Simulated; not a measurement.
# Calculated records

```
ZrTeSe monolayer, Janus: relaxing the cell for a phonon run
1.0
     3.89049    0.00000    0.00000
    -1.94524    3.36926    0.00000
     0.00000    0.00000   30.00000
Zr Se Te
1 1 1
Direct
  0.00000 0.00000 0.33673
  0.33333 0.66667 0.38603
  0.66667 0.33333 0.27390
# method: DFT PBE, scalar-relativistic, plane waves, PAW
# program: unnamed code
# settings of one run: cutoff 420 eV, 12×12×1 k-mesh, Methfessel-Paxton occupations, smearing width 0.15 eV
# cost: 4 runs, 38 s in all on 8 threads of Arm Neoverse V2, shared host (the runs of this entry)
# notes: Values taken over the cell’s volume include its vacuum. Spin-orbit coupling is left out, which can matter for the heavy elements here. The starting cell was built on a prototype and not taken from a measurement.
# space group after relaxation (within 0.01 Å): P3m1
# lattice constant a: 3.890 Å
# lattice constant b: 3.890 Å
# area per atom: 4.37 Å²
```

[Logs are printed without paths, hosts, clocks, repeated set-up lines and the standing remarks that a program may print on its own settings, such as how far it seeks lower states.]

[Hosts, paths, dates, database ids (printed as entryN), source tags and the programs' standing remarks are cut or masked in the printed files.]
